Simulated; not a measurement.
**I(V) of V(110) + 3 layers Cr(110) / 5.0 Å vacuum / V(110)**

Aim: the current through V(110) + 3 layers Cr(110) / 5.0 Å vacuum / V(110) against voltage, with the density solved under bias.

Calculated with an electronic-structure code; plane-wave DFT, PBE, PAW files; density and current solved under bias between two reservoirs (Landauer), atoms on ideal sites; PAW set soft_1, in the first sound run; inputs show where later runs differ.

### 1. The starting structure

The cell holds 27 atoms: 24 V and 3 Cr. Its edges and angles: a = 2.621 Å, b = 2.621 Å, c = 71.774 Å, α = 90.0°, β = 90.0°, γ = 109.5°. It derives from V and Cr. Regions: left lead, 15 atoms (12 V and 3 Cr); right lead, 12 atoms (12 V). Vacuum lies along c.

### 2. The bias sweep

The density is solved on a 8×8 mesh with one point along the slab's normal, since vacuum closes the cell; the transmission takes a finer 22×22 mesh, because tunnelling weighs small parts of the zone. The current is taken at 300 K, and the energy step of 0.036 eV resolves that Fermi function; the density is filled with the wider smearing of 0.1 eV, which the coarser mesh needs. The outer part of each lead acts as a reservoir. Both signs of the bias are run because the two electrodes differ.

Input file input.yaml:

```yaml
crystal:
  lattice:
    - [1.513, -2.1397051199, 0.0]
    - [1.513, 2.1397051199, 0.0]
    - [0.0, 0.0, 71.7738637686]
  atoms:
    - { symbol: V, position: [0.0, 0.0, 0.097528538] }
    - { symbol: V, position: [0.5, 0.5, 0.1273402969] }
    - { symbol: V, position: [0.0, 0.0, 0.1571520557] }
    - { symbol: V, position: [0.5, 0.5, 0.1869638146] }
    - { symbol: V, position: [0.0, 0.0, 0.2167755735] }
    - { symbol: V, position: [0.5, 0.5, 0.2465873324] }
    - { symbol: V, position: [0.0, 0.0, 0.2763990912] }
    - { symbol: V, position: [0.5, 0.5, 0.3062108501] }
    - { symbol: V, position: [0.0, 0.0, 0.336022609] }
    - { symbol: V, position: [0.5, 0.5, 0.3658343678] }
    - { symbol: V, position: [0.0, 0.0, 0.3956461267] }
    - { symbol: V, position: [0.5, 0.5, 0.4254578856] }
    - { symbol: Cr, position: [0.0, 0.0, 0.4532667866] }
    - { symbol: Cr, position: [0.5, 0.5, 0.4790728298] }
    - { symbol: Cr, position: [0.0, 0.0, 0.504878873] }
    - { symbol: V, position: [0.0, 0.0, 0.5745421144] }
    - { symbol: V, position: [0.5, 0.5, 0.6043538733] }
    - { symbol: V, position: [0.0, 0.0, 0.6341656322] }
    - { symbol: V, position: [0.5, 0.5, 0.663977391] }
    - { symbol: V, position: [0.0, 0.0, 0.6937891499] }
    - { symbol: V, position: [0.5, 0.5, 0.7236009088] }
    - { symbol: V, position: [0.0, 0.0, 0.7534126676] }
    - { symbol: V, position: [0.5, 0.5, 0.7832244265] }
    - { symbol: V, position: [0.0, 0.0, 0.8130361854] }
    - { symbol: V, position: [0.5, 0.5, 0.8428479443] }
    - { symbol: V, position: [0.0, 0.0, 0.8726597031] }
    - { symbol: V, position: [0.5, 0.5, 0.902471462] }
kpoints:
  mp_grid: { grid: [8, 8, 1] }
hamiltonian:
  xc: pbe
  pseudopotentials: { kind: paw, paw: { folder: soft_1 } }
scf:
  occupations: { method: fermi_dirac, width: 0.1 }
  max_iter: 80
output:
  current_voltage:
    leads: [[5, 7], [20, 22]]
    bias: [0.5, -0.5, 1.0, -1.0]
    kmesh: [22, 22]
    de: 0.036
    electrode_ends: [14, 15]
  write_potential: true
  write_density: true
  volumetric_format: npy
  elf: true
```

Launch:

```console
dft run input.yaml --threads 4 --pin off --max-ram 15360MiB --backend cpu --events-out ev --progress --plain --runs-dir out
```

Numbers of over 12 decimals in the logs are rounded to 6 here.

The program printed:

```text
Engine: dft, aarch64-unknown-linux-gnu
Pseudopotentials: kind: paw
Pseudopotential: V, paw, valence charge 13, recommended cutoff 420 eV (normal), soft_1/V.paw
Pseudopotential: Cr, paw, valence charge 14, recommended cutoff 420 eV (normal), soft_1/Cr.paw
Functional definition: PBE
  parameter kappa = 0.804
  parameter beta = 0.066725
  exchange = pbe_x(kappa = kappa, mu = beta*pi^2/3)
  correlation = pbe_c(beta = beta)
Crystal: 27 atoms, lattice volume = 464.718 Å³
Basis set: ecut = 420 eV, 9101 PW (Γ)
Bands: 213, of which v1, the nominal top of the filled ones, is band 177 counted from 1 (176 counted from 0)
Symmetry: 4 space group operations
Space group: Cmm2 (ITA 35), of the structure as read, at distance tolerance 7.7e-5 Å
k-points: 21 of 64
Non-local potential: V, projectors of the file, l = 0: 3, l = 1: 2, l = 2: 3, l = 3: 1
Non-local potential: Cr, projectors of the file, l = 0: 3, l = 1: 2, l = 2: 3, l = 3: 1
PAW form: soft (Blöchl's): semilocal exchange-correlation on the pseudo side does not see the compensation charge
PAW one-centre angular grid: V, 590 points (default); XC on 64 Gauss nodes
PAW one-centre angular grid: Cr, 590 points (default); XC on 64 Gauss nodes
Initial wavefunctions: pseudopotential atomic-orbital guess
Functional: x = pbe(κ = 0.804, μ = 0.219515), c = pbe(β = 0.066725)
SCF iter   1: F=—  HF=-80066.004385 eV  |F-HF|=—  |Δ(HF+E_count)|=         —  Δρ=1.98e-1  dr2=8.63e3  ethr=3.10e-3  ⟨swp⟩=8.9  Hψ=19258  notcnv=0
preconditioner: auto → LDOS  [metal: Δε(μ)=0.006 eV  Ē_g=3.546 eV  σ=0.100 eV  W_gap=0.02  n_scr=110 (ndim 8)  ℏωp=20.2 eV  f_vac=0.171  D(μ)=17.31/eV (n_scr^D=102)  β→1.0]
SCF iter   2: F=—  HF=-80262.070623 eV  |F-HF|=—  |Δ(HF+E_count)|=    1.96e2  Δρ=4.98e-1  dr2=3.09e4  ethr=3.10e-3  ⟨swp⟩=24.5  Hψ=83514  notcnv=0  defer=54  recentre
SCF iter   3: F=—  HF=-80033.032173 eV  |F-HF|=—  |Δ(HF+E_count)|=    2.29e2  Δρ=8.53e-2  dr2=2.48e2  ethr=3.10e-3  ⟨swp⟩=26.4  Hψ=46213  notcnv=0  defer=42
SCF iter   4: F=—  HF=-80029.039718 eV  |F-HF|=—  |Δ(HF+E_count)|=    3.99e0  Δρ=5.25e-2  dr2=1.82e2  ethr=3.10e-3  ⟨swp⟩=10.4  Hψ=17854  notcnv=0  defer=82
SCF iter   5: F=—  HF=-80027.920838 eV  |F-HF|=—  |Δ(HF+E_count)|=    1.12e0  Δρ=2.41e-2  dr2=2.96e1  ethr=3.10e-3  ⟨swp⟩=4.4  Hψ=6870  notcnv=0  defer=17
SCF iter   6: F=—  HF=-80027.535367 eV  |F-HF|=—  |Δ(HF+E_count)|=   3.85e-1  Δρ=1.81e-2  dr2=5.55e0  ethr=3.10e-3  ⟨swp⟩=8.1  Hψ=10454  notcnv=0  defer=52
SCF iter   7: F=—  HF=-80027.387177 eV  |F-HF|=—  |Δ(HF+E_count)|=   1.48e-1  Δρ=6.14e-3  dr2=2.20e0  ethr=1.57e-3  ⟨swp⟩=3.8  Hψ=6485  notcnv=0  defer=10
SCF iter   8: F=—  HF=-80027.373690 eV  |F-HF|=—  |Δ(HF+E_count)|=   1.35e-2  Δρ=3.92e-3  dr2=4.25e-1  ethr=6.21e-4  ⟨swp⟩=5.0  Hψ=7082  notcnv=0  defer=20
SCF iter   9: F=—  HF=-80027.361721 eV  |F-HF|=—  |Δ(HF+E_count)|=   1.20e-2  Δρ=9.12e-4  dr2=2.85e-2  ethr=1.20e-4  ⟨swp⟩=3.2  Hψ=6441  notcnv=0  defer=5
SCF iter  10: F=—  HF=-80027.361716 eV  |F-HF|=—  |Δ(HF+E_count)|=   5.20e-6  Δρ=4.45e-4  dr2=2.08e-3  ethr=8.04e-6  ⟨swp⟩=2.6  Hψ=6052  notcnv=0  defer=2
SCF iter  11: F=—  HF=-80027.361845 eV  |F-HF|=—  |Δ(HF+E_count)|=   1.29e-4  Δρ=8.80e-5  dr2=1.18e-4  ethr=5.88e-7  ⟨swp⟩=3.0  Hψ=6864  notcnv=0  defer=3
SCF iter  12: F=—  HF=-80027.361874 eV  |F-HF|=—  |Δ(HF+E_count)|=   2.93e-5  Δρ=5.31e-5  dr2=7.58e-5  ethr=3.34e-8  ⟨swp⟩=3.7  Hψ=7456  notcnv=0  defer=2
SCF iter  13: F=—  HF=-80027.362163 eV  |F-HF|=—  |Δ(HF+E_count)|=   2.89e-4  Δρ=1.76e-5  dr2=7.96e-6  ethr=2.14e-8  ⟨swp⟩=2.1  Hψ=5546  notcnv=0
SCF iter  14: F=—  HF=-80027.362163 eV  |F-HF|=—  |Δ(HF+E_count)|=   5.08e-7  Δρ=8.03e-6  dr2=2.68e-6  ethr=2.25e-9  ⟨swp⟩=2.7  Hψ=6474  notcnv=0
SCF iter  15: F=—  HF=-80027.362163 eV  |F-HF|=—  |Δ(HF+E_count)|=   8.14e-8  Δρ=4.68e-6  dr2=6.49e-7  ethr=7.56e-10  ⟨swp⟩=2.2  Hψ=5917  notcnv=0
SCF iter  16: F=-80027.362163 eV  HF=-80027.362163 eV  |F-HF|=8.03e-8  |Δ(HF+E_count)|=   1.38e-8  Δρ=1.76e-6  dr2=8.84e-8  ethr=2.82e-11  ⟨swp⟩=26.8  Hψ=27163  notcnv=0
SCF 1 converged in 16 iterations: F = -80027.362163 eV  dr2 = 8.84e-8
  greatest PAW one-centre occupation: 1.000 electrons in one spin orbital (limit 2), on the Cr atom at site 13 (counted from 0), in its partial waves of l = 0
bias +0 V, iteration  1: dr2 1.87e-1 eV, mean Fermi level 12.0533 eV
bias +0 V, iteration  2: dr2 1.53e-3 eV, mean Fermi level 12.0545 eV
bias +0 V, iteration  3: dr2 7.95e-4 eV, mean Fermi level 12.0529 eV
bias +0 V, iteration  4: dr2 1.54e-4 eV, mean Fermi level 12.0538 eV
bias +0 V, iteration  5: dr2 3.55e-5 eV, mean Fermi level 12.0540 eV
bias +0 V, iteration  6: dr2 3.25e-6 eV, mean Fermi level 12.0541 eV
bias +0 V, iteration  7: dr2 6.18e-8 eV, mean Fermi level 12.0541 eV
bias +0.5 V, iteration  1: dr2 2.97e3 eV, mean Fermi level 12.0719 eV
bias +0.5 V, iteration  2: dr2 6.14e2 eV, mean Fermi level 12.0479 eV
bias +0.5 V, iteration  3: dr2 2.84e1 eV, mean Fermi level 12.0368 eV
bias +0.5 V, iteration  4: dr2 3.82e-2 eV, mean Fermi level 12.0382 eV
bias +0.5 V, iteration  5: dr2 5.22e-3 eV, mean Fermi level 12.0376 eV
bias +0.5 V, iteration  6: dr2 7.76e-4 eV, mean Fermi level 12.0377 eV
bias +0.5 V, iteration  7: dr2 9.78e-4 eV, mean Fermi level 12.0376 eV
bias +0.5 V, iteration  8: dr2 5.69e-5 eV, mean Fermi level 12.0375 eV
bias +0.5 V, iteration  9: dr2 6.20e-6 eV, mean Fermi level 12.0374 eV
bias +0.5 V, iteration 10: dr2 3.03e-7 eV, mean Fermi level 12.0374 eV
bias +0.5 V, iteration 11: dr2 2.05e-7 eV, mean Fermi level 12.0374 eV
bias +0.5 V, iteration 12: dr2 1.94e-8 eV, mean Fermi level 12.0374 eV
bias -0.5 V, iteration  1: dr2 1.73e-1 eV, mean Fermi level 12.0712 eV
bias -0.5 V, iteration  2: dr2 7.59e-2 eV, mean Fermi level 12.0723 eV
bias -0.5 V, iteration  3: dr2 1.15e-2 eV, mean Fermi level 12.0708 eV
bias -0.5 V, iteration  4: dr2 8.07e-4 eV, mean Fermi level 12.0716 eV
bias -0.5 V, iteration  5: dr2 2.68e-4 eV, mean Fermi level 12.0715 eV
bias -0.5 V, iteration  6: dr2 7.65e-5 eV, mean Fermi level 12.0716 eV
bias -0.5 V, iteration  7: dr2 1.02e-5 eV, mean Fermi level 12.0716 eV
bias -0.5 V, iteration  8: dr2 8.61e-7 eV, mean Fermi level 12.0716 eV
bias -0.5 V, iteration  9: dr2 1.25e-7 eV, mean Fermi level 12.0716 eV
bias -0.5 V, iteration 10: dr2 1.63e-8 eV, mean Fermi level 12.0716 eV
bias +1 V, iteration  1: dr2 2.13e0 eV, mean Fermi level 12.0167 eV
bias +1 V, iteration  2: dr2 1.41e0 eV, mean Fermi level 12.0195 eV
bias +1 V, iteration  3: dr2 1.47e-1 eV, mean Fermi level 12.0179 eV
bias +1 V, iteration  4: dr2 4.92e-2 eV, mean Fermi level 12.0184 eV
bias +1 V, iteration  5: dr2 8.70e-3 eV, mean Fermi level 12.0173 eV
bias +1 V, iteration  6: dr2 1.24e-3 eV, mean Fermi level 12.0176 eV
bias +1 V, iteration  7: dr2 4.60e-5 eV, mean Fermi level 12.0176 eV
bias +1 V, iteration  8: dr2 2.01e-5 eV, mean Fermi level 12.0176 eV
bias +1 V, iteration  9: dr2 5.67e-6 eV, mean Fermi level 12.0176 eV
bias +1 V, iteration 10: dr2 3.60e-7 eV, mean Fermi level 12.0176 eV
bias +1 V, iteration 11: dr2 9.93e-8 eV, mean Fermi level 12.0176 eV
bias -1 V, iteration  1: dr2 6.46e0 eV, mean Fermi level 12.0892 eV
bias -1 V, iteration  2: dr2 2.36e0 eV, mean Fermi level 12.0926 eV
bias -1 V, iteration  3: dr2 6.22e-1 eV, mean Fermi level 12.0906 eV
bias -1 V, iteration  4: dr2 2.64e-1 eV, mean Fermi level 12.0919 eV
bias -1 V, iteration  5: dr2 1.88e-2 eV, mean Fermi level 12.0901 eV
bias -1 V, iteration  6: dr2 2.73e-3 eV, mean Fermi level 12.0902 eV
bias -1 V, iteration  7: dr2 1.30e-3 eV, mean Fermi level 12.0906 eV
bias -1 V, iteration  8: dr2 1.16e-4 eV, mean Fermi level 12.0905 eV
bias -1 V, iteration  9: dr2 9.64e-6 eV, mean Fermi level 12.0905 eV
bias -1 V, iteration 10: dr2 1.60e-6 eV, mean Fermi level 12.0905 eV
bias -1 V, iteration 11: dr2 2.46e-7 eV, mean Fermi level 12.0905 eV
bias -1 V, iteration 12: dr2 4.81e-8 eV, mean Fermi level 12.0905 eV
transmission: 553 of 5453 steps passed
transmission: 1094 of 5453 steps passed
[...]
transmission: 5453 of 5453 steps passed
WARN: The output density's exchange-correlation potential varies sharply where the density is thin. Do not read a vacuum level from v_tot or v_xc, or from such a field of the output density. On a cell that repeats whose density bears no net charge and no dipole along the vacuum's axis use v_es (v_loc + v_h of the components); under efield.dipole_correction with no amplitude use v_es + v_field, which holds any externa [...]
SCF converged after 16 iterations
Free energy (F): -80027.362163 eV
Harris-Foulkes:  -80027.362163 eV  (|F-HF|=8.03e-8)
Internal energy: -80025.904502 eV  (E = F + TS)
E sigma→0 (E₀):  -80026.633332 eV
Entropy (-TS):   -1.457661 eV (-53.987 meV/atom)
Fermi energy:    12.050432 eV
--- Per-component energies (eV) ---
  E_band       = -5611.321539
  E_kinetic    = 7979.180084
  E_local      = -548599.170853  (includes V_loc(G=0)·N_el)
  E_nonlocal   = 2081.851289
  E_hartree    = 271370.668793
  E_xc         = -3099.161648
  E_vxc        = -3922.450353  (∫ρ·V_xc dr)
  E_paw        = -30660.571805  (= ΣΔE_a)
  E_vpaw       = -5892.189890  (= ΣTr[D̂ρ^β])
  E_aug_tail   = 0.026326  (compensation charges beyond the density's cutoff)
  E_ewald      = 220901.273312
  E_smearing   = -1.457661  (= −TS)
  E_closure    = -0.000000  (closes the sum)
  Σ components = -80027.362163   (vs F -80027.362163, Δ=0.00e0)
--- Band table (eV; the first three rows and the last of 21) ---
  k-point 0: bands = [... 173 lower, 12.3036, 12.3146, 12.3318, 12.3423, 12.3457, 12.3508, 12.4052, 12.4063, ... 32 higher]
  k-point 1: bands = [... 173 lower, 12.0910, 12.0980, 12.1229, 12.1778, 12.1827, 12.1985, 12.2316, 12.2414, ... 32 higher]
  k-point 2: bands = [... 173 lower, 11.6901, 11.6984, 11.7287, 11.7386, 11.7918, 11.8047, 11.8433, 11.8460, ... 32 higher]
  k-point 20: bands = [... 173 lower, 12.9954, 13.0514, 13.0538, 13.0551, 13.3137, 13.3997, 13.4804, 13.4923, ... 32 higher]
--- Current–voltage curve ---
  leads      : [5, 7] from 7.00 to 30.54 and [20, 22] from 41.24 to 64.77 Å, reservoirs outside 21.98 and 49.80
  electrodes : end at 36.24 and 41.24 Å
  density    : 436 bands, filled at a thermal energy of 1.000e-1 eV; current at 300 K
  bias (V)   current (A)   every other point   every other energy   edges, levels   drop (V)   electrons moved   misfit (meV)   iterations
        +0      0.0000e0            0.0000e0             0.0000e0        0.0000e0     +0.000            0.00e0           32.8   7
      +0.5     3.1310e-6           3.5110e-6            3.1508e-6       1.4222e-7     +0.465           4.79e-3           37.9   12
      -0.5    -2.8812e-6          -2.4152e-6           -2.9279e-6       1.2039e-7     -0.467          -2.76e-3           33.7   10
        +1     4.3045e-6           4.3393e-6            4.3050e-6       1.4598e-7     +0.936           5.03e-3           52.7   11
        -1    -2.8574e-6          -2.8772e-6           -2.8471e-6       9.0616e-8     -0.961          -3.10e-3           55.5   12
  At 0 V the conductance is 9.4515e-6 S, 1.4597e14 S/m².
```

Run time: 66 min. Hardware: 4 threads of Arm Neoverse V1, shared host; peak memory 7.2 GiB.

Reading the cycles: dr2 is the Hartree energy of the density residual (eV), the measure of convergence; HF is the Harris–Foulkes estimate of the energy, which meets the free energy F at convergence.

This run has no spin polarisation, although Cr and V can carry a moment.

This step gave:

```
free energy                               : -80027.3622 eV
energy at zero smearing                   : -80026.6333 eV
Fermi energy                              : 12.05 eV
conductance at 0 V                        : 1.46e14 S/m²
conductance at 0 V per cell               : 0.1220 G₀
current at 0.5 V                          : 3.13e-6 A
voltage drop at 0.5 V                     : 0.4648 V
current at -0.5 V                         : -2.88e-6 A
voltage drop at -0.5 V                    : -0.4672 V
current at 1 V                            : 4.30e-6 A
voltage drop at 1 V                       : 0.9356 V
current at -1 V                           : -2.86e-6 A
voltage drop at -1 V                      : -0.9608 V
cell area                                 : 6.475 Å²
I/V at the lowest positive bias, per cell : 0.08082 G₀
```

Cell area 6.475 Å². Table of current through one cell, I by bias:

```tsv
bias (V)	current through one cell, I (μA)
-1.000	-2.86
-0.500	-2.88
0.000	0
0.500	3.13
1.000	4.30
```

Curves for up to five of the biases; the window between the two Fermi levels is ±V/2. Table of transmission per spin, zone mean by energy, zero at the mean Fermi level; read off at these points:

```tsv
energy (eV)	0 V	0.5 V	-0.5 V	1 V	-1 V
-0.792	-	-	-	0.0102	0.0236
-0.720	-	-	-	0.0273	0.0426
-0.648	-	-	-	0.0809	0.0489
-0.540	-	0.151	0.0538	0.0645	0.0512
-0.468	-	0.128	0.0660	0.0868	0.0370
-0.396	-	0.121	0.0697	0.0775	0.0437
-0.324	-	0.131	0.0737	0.0816	0.0414
-0.252	0.137	0.0927	0.0685	0.0835	0.0412
-0.144	0.130	0.0972	0.0807	0.0638	0.0322
-0.108	0.133	0.0871	0.0787	0.0571	0.0231
-0.072	0.124	0.0653	0.0789	0.0475	0.0207
0.000	0.120	0.0874	0.0914	0.0301	0.0138
0.072	0.130	0.0976	0.0878	0.0126	0.0228
0.144	0.127	0.0743	0.0644	0.0181	0.0205
0.252	0.0995	0.0412	0.0473	0.0492	0.0309
0.324	-	0.0582	0.0504	0.0497	0.0517
0.396	-	0.0588	0.0561	0.0741	0.0604
0.468	-	0.0563	0.0600	0.0650	0.0595
0.540	-	0.0444	0.0447	0.0631	0.0721
0.648	-	-	-	0.0696	0.0691
0.720	-	-	-	0.0806	0.0543
0.792	-	-	-	0.0568	0.0389
```

Table of open channels of the leads at 0 V, zone mean by energy, zero at the Fermi level:

```tsv
energy (eV)	channels left	channels right
-0.288	1.77	1.76
-0.252	1.99	1.99
-0.216	1.96	1.95
-0.180	1.96	1.98
-0.144	1.92	1.91
-0.108	1.86	1.85
-0.072	1.78	1.77
-0.036	1.70	1.69
0.000	1.69	1.69
0.036	1.65	1.64
0.072	1.58	1.58
0.108	1.44	1.44
0.144	1.39	1.39
0.180	1.37	1.37
0.216	1.27	1.27
0.252	1.20	1.20
0.288	1.17	1.17
```

Hartree potential energy less that at 0 V, planar mean against z:

```tsv
z (Å)	0.5 V (eV)	-0.5 V (eV)	1 V (eV)	-1 V (eV)
0.0	-0.0184	0.0155	-0.0374	0.0353
2.5	0.109	-0.112	0.218	-0.220
5.0	0.224	-0.225	0.446	-0.447
7.5	0.233	-0.232	0.464	-0.463
10.0	0.233	-0.232	0.463	-0.463
12.5	0.232	-0.232	0.462	-0.463
15.0	0.230	-0.230	0.458	-0.462
17.5	0.226	-0.229	0.449	-0.460
20.0	0.222	-0.227	0.440	-0.457
22.5	0.218	-0.219	0.432	-0.454
25.0	0.215	-0.214	0.427	-0.453
27.5	0.214	-0.212	0.423	-0.446
30.0	0.206	-0.208	0.401	-0.423
32.5	0.189	-0.187	0.354	-0.361
35.0	0.184	-0.159	0.335	-0.303
37.5	0.140	-0.0976	0.207	-0.165
40.0	-0.169	0.146	-0.158	0.236
42.5	-0.218	0.212	-0.391	0.435
45.0	-0.240	0.232	-0.464	0.469
47.5	-0.256	0.255	-0.506	0.513
50.0	-0.253	0.254	-0.511	0.512
52.5	-0.254	0.252	-0.518	0.513
55.0	-0.256	0.257	-0.524	0.525
57.5	-0.264	0.265	-0.533	0.533
60.0	-0.266	0.267	-0.536	0.536
62.5	-0.266	0.267	-0.536	0.536
65.0	-0.267	0.268	-0.537	0.537
67.5	-0.232	0.230	-0.465	0.464
70.0	-0.109	0.106	-0.218	0.217
```

Valence density in the ca plane at fractional y = 0.000, with atoms of V and Cr within 0.2 Å of it. It is the smooth field of the valence electrons, not physical close to the nuclei.

Ten steps, logarithmic in the rise over the least value, from '0' (0 e/Å³) to '9' (19 e/Å³), each cell a mean:
```
58873111111268863111112589742111247985100000
36652111111246642111112356522111225653100000
23321111111123321111111223221111122321000000
11111111111111111111111112111111111211000000
12221111111112211111111122211111112221000000
24532111111135531111111245421111124542000000
47863111111257752111112478732111237874100000
68974111111369973111112589842111248995100000
```
Columns run along c (16.0 Å, from fractional 0.33 to 0.55 of the cell), rows up along a (2.6 Å). Atoms in or near the plane, at fractional coordinates: V at (0.34, 0.00), V at (0.40, 0.00), Cr at (0.45, 0.00), Cr at (0.50, 0.00).

ELF in the ca plane at fractional y = 0.000, with atoms of V and Cr within 0.2 Å of it. It is the smooth field of the valence electrons, not physical close to the nuclei.

Ten even steps from '0' (0.03) to '9' (0.89), each cell a mean:
```
57763244443157762344442379622444326973000000
25641343344135631343343245313333313542000000
12212442234312213432244222124323422221111000
32224542235532235532245432345333443233331001
21123542235421124532245321234323432222221000
14431343234224422442343233213333422431010000
47762243343147751343342267522434325763000000
57773244453267762354442489732444237984000000
```
Columns run along c (16.0 Å, from fractional 0.33 to 0.55 of the cell), rows up along a (2.6 Å). Atoms in or near the plane, at fractional coordinates: V at (0.34, 0.00), V at (0.40, 0.00), Cr at (0.45, 0.00), Cr at (0.50, 0.00).

Electrostatic potential energy in the ca plane at fractional y = 0.000, with atoms of V and Cr within 0.2 Å of it. With pseudopotentials it is smooth inside the atoms' cores, unlike the true potential.

Values in eV, 5 rows by 16 columns, each cell a mean:
```
-24 -12  13  12 -15 -22  11  13  -6 -18   9  12 -15 -13  13  16
 -1   5  12  12   4   0  12  11   7  -1  11  11   2   4  15  16
  9  11  11  12  11  10  13  11  12   9  12  11  10  11  16  16
-11  -1  12  12  -3 -10  12  12   2 -10  11  11  -6  -3  15  16
-25 -15  13  13 -17 -24  11  13  -8 -17   8  12 -15 -14  13  16
```
Columns run along c (16.0 Å, from fractional 0.33 to 0.55 of the cell; values clipped at the 3rd and 97th percentile), rows up along a (2.6 Å). Atoms in or near the plane, at fractional coordinates: V at (0.34, 0.00), V at (0.40, 0.00), Cr at (0.45, 0.00), Cr at (0.50, 0.00).

The biased cycles converged, and the potential of a lead differs from one period to the next by at most 55 meV, more than the few hundredths of an eV wanted.

By hand: at 1 V the transmission averages 0.0552 per spin between −V/2 and V/2, so I ≈ G0 T V = 7.748×10⁻⁵ S × 0.0552 × 1 V = 4.3e-6 A, against 4.3e-6 A from the program's sum.

### 3. Slope of the curve

This step: plane-wave DFT, PBE, PAW files; density and current solved under bias between two reservoirs (Landauer), differences of the sweep; PAW set soft_1.

The dI/dV by differences by bias:

```tsv
bias (V)	dI/dV by differences (G0 a cell)
-0.750	-6.1e-4
-0.250	0.0744
0.250	0.0808
0.750	0.0303
```

Rectification, by row:

```tsv
|V| (V)	I(+V) / |I(-V)|
0.5	1.087
1	1.506
```

(Part 1 of 2 ends here.)

[Logs are printed without paths, hosts, clocks, repeated set-up lines and the standing remarks that a program may print on its own settings, such as how far it seeks lower states.]

[Hosts, paths, dates, database ids (printed as entryN), source tags and the programs' standing remarks are cut or masked in the printed files.]
